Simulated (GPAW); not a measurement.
# YI3 monolayer: simulated STM images

Aim: Tersoff-Hamann images of YI3 monolayer at several biases.

Method: GPAW, PAW setups; layer in a repeated cell with vacuum, relaxation of atoms and in-plane cell, in the first sound run; inputs show where later runs differ, in GPAW 26.7.0.

## (1) The starting structure

The cell holds 8 atoms: 6 I and 2 Y. Cell: a = 8.093 Å, b = 8.093 Å, c = 21.690 Å, α = 90.0°, β = 90.0°, γ = 120.0°. Vacuum lies along c.

## (2) Relaxation

Forces are removed first; all later runs use this geometry.

Contents of run.py:

```python
import json
import numpy as np
from ase import Atoms
from ase.filters import FrechetCellFilter
from ase.optimize import BFGS
from gpaw import GPAW, PW

slab = Atoms(
    ['I', 'I', 'I', 'Y', 'Y', 'I', 'I', 'I'],
    positions=[
        [5.17920, 0.00000, 9.00000],
        [-2.58960, 4.48532, 9.00000],
        [1.45665, 2.52299, 9.00000],
        [-0.00000, 4.67221, 10.84509],
        [4.04625, 2.33610, 10.84509],
        [2.91330, 0.00000, 12.69018],
        [-1.45665, 2.52299, 12.69018],
        [2.58960, 4.48532, 12.69018]],
    cell=[[8.0925, 0.0, 0.0], [-4.04625, 7.00831, 0.0], [0.0, 0.0, 21.6902]],
    pbc=[True, True, True])

slab.calc = GPAW(mode=PW(600), xc='PBE', kpts={'size': (6, 6, 1), 'gamma': True},
                 occupations={'name': 'fermi-dirac', 'width': 0.05}, nbands='160%',
                 convergence={'density': 1e-05}, maxiter=200,
                 symmetry={'tolerance': 1e-3}, txt='slab.txt')
result = {}
# The in-plane cell is free; stress needs a cell that repeats along all three vectors
path = []
opt = BFGS(FrechetCellFilter(slab, mask=[1, 1, 0, 0, 0, 1]), maxstep=0.2)
opt.attach(lambda: path.append((slab.get_potential_energy(), slab.positions.tolist(), slab.get_forces().tolist())))
result['relaxed'] = bool(opt.run(fmax=0.02, steps=45))
result['path'] = path
result['cell'] = slab.cell.tolist()
print('in-plane lattice', slab.cell.cellpar().round(4)[[0, 1, 5]])
energy = slab.get_potential_energy()
fermi = slab.calc.get_fermi_level()
v = slab.calc.get_electrostatic_potential().mean((0, 1)) - fermi
n = slab.calc.get_pseudo_density().mean((0, 1))
L = slab.cell[2, 2]
z = np.arange(len(v)) * L / len(v)
low, high = slab.positions[:, 2].min(), slab.positions[:, 2].max()
below, above = np.interp([low - 6.8, high + 6.8], z, v)
slopes = [np.interp(x, z, np.gradient(v, z)) for x in (low - 6.8, high + 6.8)]
eps = np.array([[slab.calc.get_eigenvalues(k, s) for k in range(len(slab.calc.get_ibz_k_points()))]
                for s in range(slab.calc.get_number_of_spins())]) - fermi
top, bottom = eps[eps < 0].max(), eps[eps > 0].min()
dipole = slab.get_dipole_moment()[2]
print(f'energy {energy:.4f} eV, Fermi level {fermi:.4f} eV, dipole {dipole:.5f} e A')
print(f'potential 6.8 A off the faces, from the Fermi level: lower {below:.4f} eV, upper {above:.4f} eV')
print(f'slope of the potential there: lower {slopes[0]:.5f}, upper {slopes[1]:.5f} eV/A')
print(f'nearest levels on the mesh: {top:.4f} and {bottom:.4f} eV')
print('magnetic moment', round(slab.get_magnetic_moment(), 3))
result.update(energy=energy, fermi=fermi, dipole=dipole, below=below, above=above, slopes=slopes, edges=[top, bottom],
              z=z.tolist(), v=v.tolist(), n=n.tolist(), positions=slab.positions.tolist(),
              forces=slab.get_forces(apply_constraint=False).tolist(), moments=slab.get_magnetic_moments().tolist())
json.dump(result, open('result.json', 'w'))
```

Command:

```console
> OMP_NUM_THREADS=1 OPENBLAS_NUM_THREADS=1 python run.py
```

Log:

```text
Step          Energy          fmax
BFGS:    0      -29.529530        0.900740
BFGS:    1      -29.593592        0.852763
BFGS:    2      -29.971497        0.245324
BFGS:    3      -29.990945        0.176276
BFGS:    4      -29.992328        0.149845
BFGS:    5      -29.994942        0.113193
BFGS:    6      -30.000821        0.121179
BFGS:    7      -30.010960        0.137044
BFGS:    8      -30.021629        0.102459
BFGS:    9      -30.026428        0.049251
BFGS:   10      -30.027385        0.033689
BFGS:   11      -30.027563        0.032503
BFGS:   12      -30.027820        0.031512
BFGS:   13      -30.028439        0.033597
BFGS:   14      -30.029748        0.052154
BFGS:   15      -30.031751        0.061543
BFGS:   16      -30.033619        0.045308
BFGS:   17      -30.034414        0.014290
in-plane lattice [  7.7085   7.7085 120.    ]
energy -30.0344 eV, Fermi level -2.4545 eV, dipole -0.00016 e A
potential 6.8 A off the faces, from the Fermi level: lower 5.0248 eV, upper 5.0254 eV
slope of the potential there: lower -0.00015, upper -0.00009 eV/A
nearest levels on the mesh: -1.6018 and 1.5455 eV
magnetic moment 0.0
```

Elapsed: 82 min, on 1 thread of Arm Neoverse V1, shared host; peak memory 1.4 GiB.

This step gave:

```
dipole along the normal                    : -1.63e-4 e·Å
levels nearest the Fermi level on the mesh : -1.602, 1.546 eV from the Fermi level
```

Table of electrostatic potential energy of an electron (without an applied field's), less the Fermi level, planar mean by z:

```csv
z (Å),"electrostatic potential energy of an electron (without an applied field's), less the Fermi level, planar mean (eV)"
0.0,5.03
0.5,5.03
1.0,5.03
1.5,5.02
2.0,5.02
2.5,5.02
3.0,5.02
3.5,5.02
4.0,5.02
4.5,5.02
5.0,5.02
5.5,5.02
6.0,5.02
6.5,5.00
7.0,4.93
7.5,4.60
8.0,3.14
8.5,-2.41
9.0,-11.7
9.5,-6.69
10.0,-1.33
10.5,-3.92
11.0,-5.41
11.5,-1.61
12.0,-3.61
12.5,-11.7
13.0,-6.30
13.5,1.76
14.0,4.27
14.5,4.86
15.0,4.99
15.5,5.02
16.0,5.02
16.5,5.03
17.0,5.03
17.5,5.03
18.0,5.03
18.5,5.03
19.0,5.03
19.5,5.03
20.0,5.03
20.5,5.03
21.0,5.03
21.5,5.03
```

The pseudo valence density, planar mean oscillates, so the rows of the table below give means over windows of 1 Å about each position, cut where the curve ends. Its maxima inside the range that stand out by 2 % of the span (Å: e/Å³): 8.7: 0.221, 9.5: 0.250, 10.8: 0.362, 12.1: 0.250, 13.0: 0.221. Its minima: 9.0: 0.116, 10.1: 0.195, 11.6: 0.195, 12.7: 0.116.

Pseudo valence density, planar mean against z; means over each step:

```csv
z (Å),"pseudo valence density, planar mean (e/Å³)"
5,1.7e-5
6,3.5e-4
7,0.00702
8,0.0993
9,0.178
10,0.225
11,0.297
12,0.213
13,0.172
14,0.0492
15,0.00280
16,1.4e-4
17,6.6e-6
```

The relaxation lowered the energy of the cell by 0.505 eV (energies extrapolated to zero smearing; the optimiser's log prints free energies). The largest force left on a free atom is 0.0082 eV/Å.

## (3) Plane waves, PBE

The work function is the vacuum plateau of the electrostatic potential less the Fermi level; a dipole layer lets the two faces have plateaus of their own.

This step: GPAW, PAW setups; slab in vacuum (GPAW 26.7.0).

The cell differs from the one that the last finished run ended in (c 21.690 → 21.532 Å).

Contents of run.py:

```python
import json
import numpy as np
from ase import Atoms
from ase.dft.stm import STM
from gpaw import GPAW, PW

slab = Atoms(
    ['I', 'I', 'I', 'Y', 'Y', 'I', 'I', 'I'],
    positions=[
        [4.95142, 0.00000, 9.00000],
        [-2.47571, 4.28806, 9.00000],
        [1.37853, 2.38769, 9.00000],
        [-0.00000, 4.45050, 10.76608],
        [3.85424, 2.22525, 10.76608],
        [2.75707, 0.00000, 12.53216],
        [-1.37853, 2.38769, 12.53216],
        [2.47571, 4.28806, 12.53216]],
    cell=[[7.70849, 0.0, 0.0], [-3.85424, 6.67575, 0.0], [0.0, 0.0, 21.5322]],
    pbc=[True, True, False])

slab.calc = GPAW(mode=PW(400), xc='PBE', kpts={'size': (6, 6, 1), 'gamma': True},
                 occupations={'name': 'fermi-dirac', 'width': 0.05}, nbands='160%',
                 convergence={'density': 1e-05}, maxiter=200,
                 poissonsolver={'dipolelayer': 'xy'},
                 symmetry={'tolerance': 1e-3}, txt='slab.txt')
result = {}
energy = slab.get_potential_energy()
fermi = slab.calc.get_fermi_level()
v = slab.calc.get_electrostatic_potential().mean((0, 1)) - fermi
n = slab.calc.get_pseudo_density().mean((0, 1))
L = slab.cell[2, 2]
z = np.arange(len(v)) * L / len(v)
low, high = slab.positions[:, 2].min(), slab.positions[:, 2].max()
below, above = np.interp([low - 6.8, high + 6.8], z, v)
slopes = [np.interp(x, z, np.gradient(v, z)) for x in (low - 6.8, high + 6.8)]
eps = np.array([[slab.calc.get_eigenvalues(k, s) for k in range(len(slab.calc.get_ibz_k_points()))]
                for s in range(slab.calc.get_number_of_spins())]) - fermi
top, bottom = eps[eps < 0].max(), eps[eps > 0].min()
dipole = slab.get_dipole_moment()[2]
print(f'energy {energy:.4f} eV, Fermi level {fermi:.4f} eV, dipole {dipole:.5f} e A')
print(f'potential 6.8 A off the faces, from the Fermi level: lower {below:.4f} eV, upper {above:.4f} eV')
print(f'slope of the potential there: lower {slopes[0]:.5f}, upper {slopes[1]:.5f} eV/A')
print(f'nearest levels on the mesh: {top:.4f} and {bottom:.4f} eV')
print('magnetic moment', round(slab.get_magnetic_moment(), 3))
result.update(energy=energy, fermi=fermi, dipole=dipole, below=below, above=above, slopes=slopes, edges=[top, bottom],
              z=z.tolist(), v=v.tolist(), n=n.tolist(), positions=slab.positions.tolist(),
              forces=slab.get_forces(apply_constraint=False).tolist(), moments=slab.get_magnetic_moments().tolist())

# Images need the states of the whole zone, up to time reversal
slab.calc = slab.calc.fixed_density(symmetry={'point_group': False}, txt='states.txt', nbands='250%',
                                    convergence={'bands': 'CBM+1.8'})
stm = STM(slab)
result['stm'] = []
for bias in [-2.0, -1.0, 1.5]:
    height = high + 3.5
    current = stm.get_averaged_current(bias, height)
    x, y, h = stm.scan(bias, current)
    i, f = divmod(height / L * stm.ldos.shape[2], 1)
    I = abs((1 - f) * stm.ldos[:, :, int(i)] + f * stm.ldos[:, :, int(i) + 1])
    print(f'bias {bias} V: mean current at 3.5 A {current:.4e}, corrugation {np.ptp(h):.4f} A')
    result['stm'].append(dict(bias=bias, current=current, h=(h - high).tolist(), I=I.tolist()))
json.dump(result, open('result.json', 'w'))
```

Log:

```text
energy -29.9923 eV, Fermi level -2.3116 eV, dipole -0.00090 e A
potential 6.8 A off the faces, from the Fermi level: lower 4.8984 eV, upper 4.9036 eV
slope of the potential there: lower -0.00004, upper 0.00004 eV/A
nearest levels on the mesh: -1.7258 and 1.4210 eV
magnetic moment 0.0
bias -2.0 V: mean current at 3.5 A 6.0188e-06, corrugation 1.7616 A
bias -1.0 V: mean current at 3.5 A 0.0000e+00, corrugation 0.0000 A
bias 1.5 V: mean current at 3.5 A 4.6135e-06, corrugation 1.0669 A
```

Run time: 9.3 min. Hardware: 1 thread; peak memory 1.3 GiB.

Numbers from this step:

```yaml
dipole_along_the_normal: -9.04e-4 e·Å
levels_nearest_the_fermi_level_on_the_mesh: -1.726, 1.421 eV from the Fermi level
upper_work_function: 4.904 eV
lower_work_function: 4.898 eV
corrugation_minus_2: 1.762 Å
corrugation_1p5: 1.067 Å
upper_ionisation_energy: 6.629 eV
```

Table of electrostatic potential energy of an electron (without an applied field's), less the Fermi level, planar mean by z:

z (Å), electrostatic potential energy of an electron (without an applied field's), less the Fermi level, planar mean (eV) and a bar from the least value:
```
        0        4.9 ##############################
        1        4.9 ##############################
        2        4.9 ##############################
        3        4.9 ##############################
        4        4.9 ##############################
        5        4.9 ##############################
        6        4.9 ##############################
        7        4.8 ##############################
        8        2.5 ##########################
        9      -12.1 
       10       -1.4 ###################
       11       -5.0 #############
       12       -4.9 #############
       13       -4.7 #############
       14        4.3 #############################
       15        4.9 ##############################
       16        4.9 ##############################
       17        4.9 ##############################
       18        4.9 ##############################
       19        4.9 ##############################
       20        4.9 ##############################
       21        4.9 ##############################
```

Table of pseudo valence density, planar mean by z:

z (Å), pseudo valence density, planar mean (e/Å³) and a bar from the least value:
```
     0.00      0.000 
     0.65      0.000 
     1.08      0.000 
     1.72      0.000 
     2.37      0.000 
     2.80      0.000 
     3.45      0.000 
     4.09      0.000 
     4.52      0.000 
     5.17      0.000 
     5.81      0.000 
     6.24      0.001 
     6.89      0.004 
     7.54      0.029 ###
     7.97      0.095 #########
     8.61      0.218 ####################
     9.26      0.192 ##################
     9.69      0.234 ######################
    10.34      0.242 ######################
    10.98      0.324 ##############################
    11.63      0.201 ###################
    12.06      0.251 #######################
    12.70      0.146 ##############
    13.35      0.155 ##############
    13.78      0.054 #####
    14.43      0.008 #
    15.07      0.001 
    15.50      0.000 
    16.15      0.000 
    16.80      0.000 
    17.23      0.000 
    17.87      0.000 
    18.52      0.000 
    18.95      0.000 
    19.59      0.000 
    20.24      0.000 
    20.67      0.000 
    21.32      0.000
```

Tip height over the top atom over a1 and a2. Sample bias -2 V, constant current at the mean current 3.5 Å over the top atom.

Ten even steps from '0' (2.08 Å) to '9' (3.82 Å), each cell a mean:
```
012345678899999999998776544333322110
122456778899999999887766554444433211
223456778899999988877666666655544322
233456778888888887777777777766654432
334556777888887777777788888777665433
345566777777777777788889888887765443
556677777777667778889999999887765545
677777777776677788999999999887766566
888888887777778889999999999887766677
899999888777778899999999998877777788
999999888777788899999999988777778899
999999887777788899999998887777888999
999998887766778888888888777778899999
999988776666677788888777777778899999
999887665555666777777776677788899999
888776554444566677777777777788899999
877655433344566777787777777778888888
665443223455677888888887777777777777
544322234567788899998888776666666665
322122345678889999999888766555555443
100123456788999999999887765443333321
001234567889999999999877654332222110
```
Columns: a1 from 0 to 0.972; rows upwards: a2 from 0 to 0.972.

Local density of states summed over the bias window over a1 and a2. Sample bias -2 V, constant height 3.5 Å over the top atom.

Ten even steps from '0' (0.05 × 1e-5 arbitrary) to '9' (1.73 × 1e-5 arbitrary), each cell a mean:
```
000000123457899998654321100000000000
000001123457788876543211000000000000
000001123456666654322111111110000000
000011123344544432222122222111100000
000011122333333222222233333222110000
000111122222222222234455554332110000
011112222221112223456677765432211000
122222222221122334678888875432111111
334444332222223356789999865432111122
556665443222223457899998754322122334
778776543222233567888876543222223456
999876432222233456666654332222345678
999765432111223344554433222223456799
987654221111122233333222112233567899
765432111001111222222221112234567777
543221100000011112222222122234455665
322110000000111222233222222223344443
110000000001122334444332222222222221
000000000011234456655433221111111111
000000001123456777776533211100000000
000000011234578999876432110000000000
000000112346789999865422100000000000
```
Columns: a1 from 0 to 0.972; rows upwards: a2 from 0 to 0.972.

Tip height over the top atom over a1 and a2. Sample bias 1.5 V, constant current at the mean current 3.5 Å over the top atom.

Values in Å, 12 rows by 16 columns, each cell a mean:
```
3.32 3.41 3.55 3.67 3.75 3.77 3.73 3.64 3.52 3.40 3.33 3.34 3.38 3.39 3.36 3.32
3.35 3.42 3.53 3.60 3.62 3.59 3.51 3.40 3.30 3.32 3.41 3.51 3.55 3.53 3.45 3.37
3.33 3.36 3.40 3.39 3.32 3.21 3.10 3.08 3.25 3.47 3.62 3.69 3.69 3.60 3.48 3.36
3.32 3.33 3.28 3.15 2.93 2.80 2.86 3.16 3.48 3.67 3.77 3.78 3.71 3.57 3.42 3.33
3.43 3.43 3.36 3.18 2.91 2.85 3.11 3.44 3.66 3.76 3.78 3.72 3.58 3.42 3.33 3.36
3.60 3.60 3.51 3.33 3.11 3.14 3.37 3.56 3.68 3.70 3.64 3.49 3.30 3.25 3.37 3.52
3.74 3.71 3.61 3.44 3.29 3.32 3.44 3.53 3.55 3.47 3.29 3.07 3.05 3.29 3.53 3.67
3.79 3.74 3.61 3.45 3.33 3.34 3.38 3.37 3.27 3.08 2.85 2.80 3.10 3.43 3.65 3.77
3.75 3.66 3.52 3.38 3.31 3.32 3.33 3.27 3.13 2.96 2.85 2.93 3.26 3.53 3.69 3.76
3.60 3.50 3.39 3.35 3.39 3.45 3.48 3.46 3.38 3.26 3.16 3.18 3.37 3.54 3.63 3.65
3.41 3.35 3.36 3.46 3.58 3.66 3.69 3.66 3.58 3.47 3.35 3.31 3.37 3.45 3.49 3.47
3.30 3.34 3.47 3.61 3.73 3.78 3.78 3.73 3.62 3.50 3.37 3.32 3.33 3.35 3.35 3.32
```
Columns: a1 from 0 to 0.972; rows upwards: a2 from 0 to 0.972.

Local density of states summed over the bias window over a1 and a2. Sample bias 1.5 V, constant height 3.5 Å over the top atom.

Ten even steps from '_' (1.49 × 1e-6 arbitrary) to '@' (9.67 × 1e-6 arbitrary), each cell a mean:
```
..::::::--==++**##%%@@@@@@@@%%%%##**++==----::::::::::::::::::::::::::..
::::::----==++**####%%%%%%####**++==----::::::::::::::::------::::::::::
::::::----====++********++++====--::::::::::::::------======------::::::
::::::::----==========------::::........::::----==++++++++++====----::::
::::::::::::----::::::::................::--==++****####****++==----::::
::::::::::::::........____________....::==++**##%%%%%%%%##**++==--::::::
::::::::::::......______________..::--==++##%%@@@@@@@@%%##++==----::::::
::::::::::::....______________..::--==++##%%@@@@@@@@%%##++==----::::::::
----------::::....__________..::--==++##%%@@@@@@%%##**++==--::::::::::::
==========--::::....______..::--==++**##%%%%%%##**++==--::::::::::::----
++****++++==--::::........::::--==++**********++==--::........::::--==++
########**++==--::::....::::----====++++====--::::....__......::--==++**
%%@@%%%%##++==--::::::::::::--------------::....__________..::--==**##%%
@@@@@@%%##++==--::::::::::::::::::::::::....____________..::--==++##%%@@
@@@@%%##**++==--::::::::::::::::::......________________..::--++**%%@@@@
@@%%##**++==--::::::::::::::::::::......______________..::--==++##%%%%@@
##**++++==--::::::::::::::::::::::::........________....::--==++**######
++++==----::::::::::::----------------::::............::::--==++++******
==----::::::::::::----==++++++++++====----::::::....::::::----==========
::::::::::::::--====++**##########**++++==----::::::::::::::------------
::::::::::::--==++**##%%%%@@@@%%%%##**++==----::::::::::::::::::::::::::
....::::::--==++**##%%@@@@@@@@@@%%##**++==----::::::::::::::::::::::::..
```
Columns: a1 from 0 to 0.972; rows upwards: a2 from 0 to 0.972.

The layer is gapped, so the Fermi level lies somewhere inside the gap, set by smearing and numerics, and these work functions are no property of the material; the band edges below the vacuum level are. The potential is flat to 3.5e-5 eV/Å where it is read, so the vacuum is wide enough. At -1 V the search found no usable constant-current contour near the set height, since the window lies inside the gap and carries no current, so the printed corrugation is no image; it is left out.

## (4) Outcome

| Item | Value |
| --- | --- |
| work function, upper and lower face (Fermi level placed in the gap by the smearing) | 4.904 and 4.898 eV |
| ionisation energy from the upper face (highest filled level on the mesh) | 6.63 eV |
| electron affinity from the upper face (lowest empty Kohn-Sham level on the mesh) | 3.48 eV |
| dipole along the normal | -9.0e-4 e Å, near the numerical noise |
| corrugation at -2 V | 1.76 Å |
| corrugation at 1.5 V | 1.07 Å |

The corrugation at constant current is largest at -2 V, where the tip height varies by 1.8 Å over the cell. Negative sample bias images filled states, positive bias empty ones. The levels nearest the Fermi level on the mesh lie 3.15 eV apart, so the slab is gapped there: the smearing puts the Fermi level inside the gap, and from either face the ionisation energy is the work function plus 1.7 eV. Both are Kohn-Sham levels on the mesh, and semilocal gaps are too small, so the affinity tends to come out too large and the ionisation energy too small. The images are of Tersoff-Hamann type: an s-wave tip, no tip-sample forces, heights closer than in a microscope. The starting lattice was a guess from atomic radii; the relaxation moved it by -5 %. With elements this heavy, spin-orbit coupling can move band edges by tenths of an eV. Biases count from a Fermi level whose place in the gap is arbitrary, so only their reach past the band edges has a meaning. The small printed dipole stands for a step of 3.2 meV from the lower to the upper face, and the probes find 5.2 meV; values this small are near the numerical noise of both. The layer's cell and atoms come from the relaxation; spin-orbit coupling and temperature are left out.

[Logs are printed without paths, hosts, clocks, repeated set-up lines and the standing remarks that a program may print on its own settings, such as how far it seeks lower states.]

[Hosts, paths, dates, database ids (printed as entryN), source tags and the programs' standing remarks are cut or masked in the printed files.]
